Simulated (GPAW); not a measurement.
**A GW run on GeH (chair-type functionalised monolayer) in GPAW, with inputs changed**

A base run on GeH (chair-type functionalised monolayer), then changed inputs.

Method: PBE and many-body steps on it, plane waves, in GPAW 26.7.0.

## 1. The structure

The cell holds 4 atoms: 2 Ge and 2 H. Cell: a = 4.076 Å, b = 4.076 Å, c = 14.800 Å, α = 90.0°, β = 90.0°, γ = 120.0°. Vacuum lies along c.

As a file:

```xyz
4
Lattice="4.0763 0.0000 0.0000 -2.0382 3.5302 0.0000 0.0000 0.0000 14.8000" Properties=species:S:1:pos:R:3
Ge    0.0000    2.3535    7.7667
Ge    2.0382    1.1767    7.0333
H     0.0000    2.3535    9.3302
H     2.0382    1.1767    5.4698
```

The structure was relaxed with PBE. The runs that relaxed it are not among those shown.

## 2. Base

This step: GPAW 26.7.0; G0W0 on PBE, plane waves, PAW.

Now the one-shot GW correction: screening in the RPA, then the self-energy of the levels asked for.

run.py

```python
import json
import numpy as np
from gpaw.mpi import world
from gpaw.response.g0w0 import G0W0

gw = G0W0('full.gpw',
    filename='gw',
    kpts=[0],
    bands=(3, 7),
    ecut=24,
    nbands=56,
    truncation='2D',
    integrate_gamma='sphere',
    q0_correction=True,
    frequencies={'type': 'nonlinear', 'domega0': 0.15, 'omega2': 15.0},
    eta=0.1,
    nblocksmax=True)
gw.calculate()
res = {mode: {k: v for k, v in r.items() if k != 'sigma_eskwn'}
       for mode, r in gw.all_results.items()}

if world.rank == 0:
    with open('result.json', 'w') as f:
        json.dump(res, f, default=lambda x: x.tolist())
```

Launch:

```
mpirun -n 4 gpaw python run.py
```

Numbers of over 12 decimals in the logs are rounded to 6 here.

The log of the run:

```text
Using integrator: PointIntegrator
NonLinearFrequencyDescriptor(from 0.000 to 35.789 eV, 121 points)
Nonperiodic BCs:  [False False  True]
Using integrator: PointIntegrator
NonLinearFrequencyDescriptor(from 0.000 to 35.789 eV, 121 points)
Nonperiodic BCs:  [False False  True]
Applying analytical 2D correction to W:
    Evaluating Gamma point contribution to W on a 15x15x1 grid
  ___  _ _ _
 |   || | | |
 | | || | | |
 |__ ||_____|
 |___|

BZ k-points: Symmetries present (total): 12

  [... matrices ...]
81 k-points: 9 x 9 x 1 Monkhorst-Pack grid
12 k-points in the irreducible part of the Brillouin zone
       k-points in crystal coordinates                weights
   0:     0.00000000    0.00000000    0.00000000          1/81
   1:     0.11111111    0.00000000    0.00000000          6/81
   2:     0.22222222   -0.11111111    0.00000000          6/81
   3:     0.22222222    0.00000000    0.00000000          6/81
   4:     0.33333333   -0.11111111    0.00000000         12/81
   5:     0.33333333    0.00000000    0.00000000          6/81
   6:     0.33333333    0.33333333    0.00000000          2/81
   7:     0.44444444   -0.22222222    0.00000000          6/81
   8:     0.44444444   -0.11111111    0.00000000         12/81
   9:     0.44444444    0.00000000    0.00000000          6/81
          ...
  11:     0.44444444    0.44444444    0.00000000          6/81

Distributing spins, k-points and bands (1 x 1 x 4) over 1 process
Number of blocks: 4

Quasi particle states:
k-points (IBZ indices): [0]
Band range: (3, 7)
  [... matrices ...]
Computational parameters:
Plane wave cut-off: 24 eV
Number of bands: 56
Coulomb cutoff: 2D
Broadening: 0.1 eV

fxc modes: GW
Kernel: RPA
Using full-frequency real axis integration
Summing all q:

Calculating screened Coulomb potential
2D Coulomb truncation
NonLinearFrequencyDescriptor(from 0.000 to 35.789 eV, 121 points)
Removing empty qpoint cache files...

Calculating chi0 body with:
    Ground state adapter containing:
    Number of spins: 1
    Number of kpoints: 81
    Number of irreducible kpoints: 12
    Number of completely occupied states: 5
    Number of partially occupied states: 5
    Occupied states memory: 3.69140625 M / cpu

    Linear response parametrization:
    q_c: [0.0, 0.0, 0.0]
    Number of frequency points: 121
    Planewave cutoff: 24.0
    Number of bands: 56
    Number of planewaves: 65
    Broadening (eta): 0.1
    comm.size: 4
    kncomm.size: 1
    blockcomm.size: 4

    Memory estimate of potentially large arrays:
        chi0_wGG: 1.950169 M / cpu
Integrating chi0 body.

Symmetries of q_c:
    Direct symmetries (Uq -> q): 12
    Indirect symmetries (TUq -> q): 0
In total 12 allowed symmetries.

  [... matrices ...]
12 groups of equivalent kpoints. 85.185185% reduction.

Integral kind: spectral function
Integrating chi0 head and wings.

Symmetries of q_c:
    Direct symmetries (Uq -> q): 12
    Indirect symmetries (TUq -> q): 0
In total 12 allowed symmetries.

  [... matrices ...]
12 groups of equivalent kpoints. 85.185185% reduction.

Integral kind: spectral function wings

Calculating chi0 body with:
    Ground state adapter containing:
    Number of spins: 1
    Number of kpoints: 81
    Number of irreducible kpoints: 12
    Number of completely occupied states: 5
    Number of partially occupied states: 5
    Occupied states memory: 3.69140625 M / cpu

[... the further q-points ...]

Results:
f:      Occupation numbers
eps:     KS-eigenvalues [eV]
vxc:     KS vxc [eV]
exx:     Exact exchange [eV]
sigma:   Self-energies [eV]
dsigma:  Self-energy derivatives
Z:       Renormalization factors
qp:      QP-energies [eV]

k-point 0 (0): (0.000, 0.000, 0.000)                GW
band       f     eps     vxc     exx   sigma  dsigma       Z      qp
                                                                   GW
   3   1.000  -2.632 -13.590 -14.781   1.214  -0.348   0.742  -2.615
   4   1.000  -2.632 -13.590 -14.781   1.214  -0.348   0.742  -2.615
   5   0.000  -1.615 -13.826 -10.580  -1.712  -0.343   0.745  -0.472
   6   0.000   1.237  -6.580  -3.425  -2.125  -0.315   0.760   2.021
```

Elapsed: 90 s, on 4 MPI ranks of Arm Neoverse V1, shared host; peak memory 2.1 GiB; 6 min of CPU time.

This step gave:

```
G0W0 gap on the points computed              : 2.143 eV
least direct G0W0 gap on the computed points : 2.143 eV
Z at the valence top                         : 0.7417
Z at the conduction bottom                   : 0.7446
starting gap on the mesh                     : 1.017 eV
k of the valence top                         : 0, 0, 0
k of the conduction bottom                   : 0, 0, 0
```

The gap on the mesh goes from 1.02 eV to 2.14 eV, a correction of +1.13 eV.

## 3. Bands and relbands together

Changes to run.py since step 2:

```diff
@@ -9,4 +9,4 @@
     bands=(3, 7),
-    ecut=24,
-    nbands=56,
+    ecut=32,
+    nbands=87,
     truncation='2D',
@@ -16,3 +16,4 @@
     eta=0.1,
-    nblocksmax=True)
+    nblocksmax=True,
+    relbands=(-1, 1))
 gw.calculate()
```

Launch:

```
mpirun -n 4 gpaw python run.py
```

The log of the run:

```text
Using integrator: PointIntegrator
NonLinearFrequencyDescriptor(from 0.000 to 43.686 eV, 133 points)
Nonperiodic BCs:  [False False  True]
Using integrator: PointIntegrator
NonLinearFrequencyDescriptor(from 0.000 to 43.686 eV, 133 points)
Nonperiodic BCs:  [False False  True]

--- the script ended with ---
ValueError: Use bands or relbands!
```

Wall time 13 s (4 MPI ranks); peak memory 0.71 GiB.

The run stopped with an error after 13 s.

The program's words: ValueError: Use bands or relbands!

The fault put into this input: bands and relbands together.

## 4. Side by side

Times are wall times on 4 MPI ranks of Arm Neoverse V1, shared host, good to a factor of about two.

| run | mesh | bands | screening cutoff (eV) | DFT gap (eV) | gap on the mesh (eV) | direct (eV) | time |
| --- | --- | --- | --- | --- | --- | --- | --- |
| base | 9×9×1 | 56 | 24 | 1.017 | 2.143 | 2.143 | 90 s |

## 5. Summary of results

```yaml
base: 2.143 eV
known_limits: not at the basis limit; no spin-orbit coupling
```

What this shows: Bands and cutoff are finite, so the gap is not at the basis limit. The miss can reach some tenths of an eV and take either sign; the mesh is an error of its own. These stock PAW sets were not made for GW; the filled d or f shell of Ge lies in the frozen core, which bears on start and correction. In the G0W0 run levels were corrected at 1 k point alone, so a gap called «on the mesh» is the least over those, and an edge elsewhere would be missed. Mesh or cutoff lie under what a gap needs, so these runs test behaviour and cost; their gaps are not to be quoted. The many-body steps are scalar-relativistic: spin-orbit coupling is not in them.

[Paths, hosts, dates, memory and timing lines, banners, echoed tables and standing remarks are left out of the program output.]

[Logs are printed without paths, hosts, clocks, repeated set-up lines and the standing remarks that a program may print on its own settings, such as how far it seeks lower states.]

[Runs of the session that timed out or met a known fault of the program may be left out.]

[Hosts, paths, dates, database ids (printed as entryN), source tags and the programs' standing remarks are cut or masked in the printed files.]
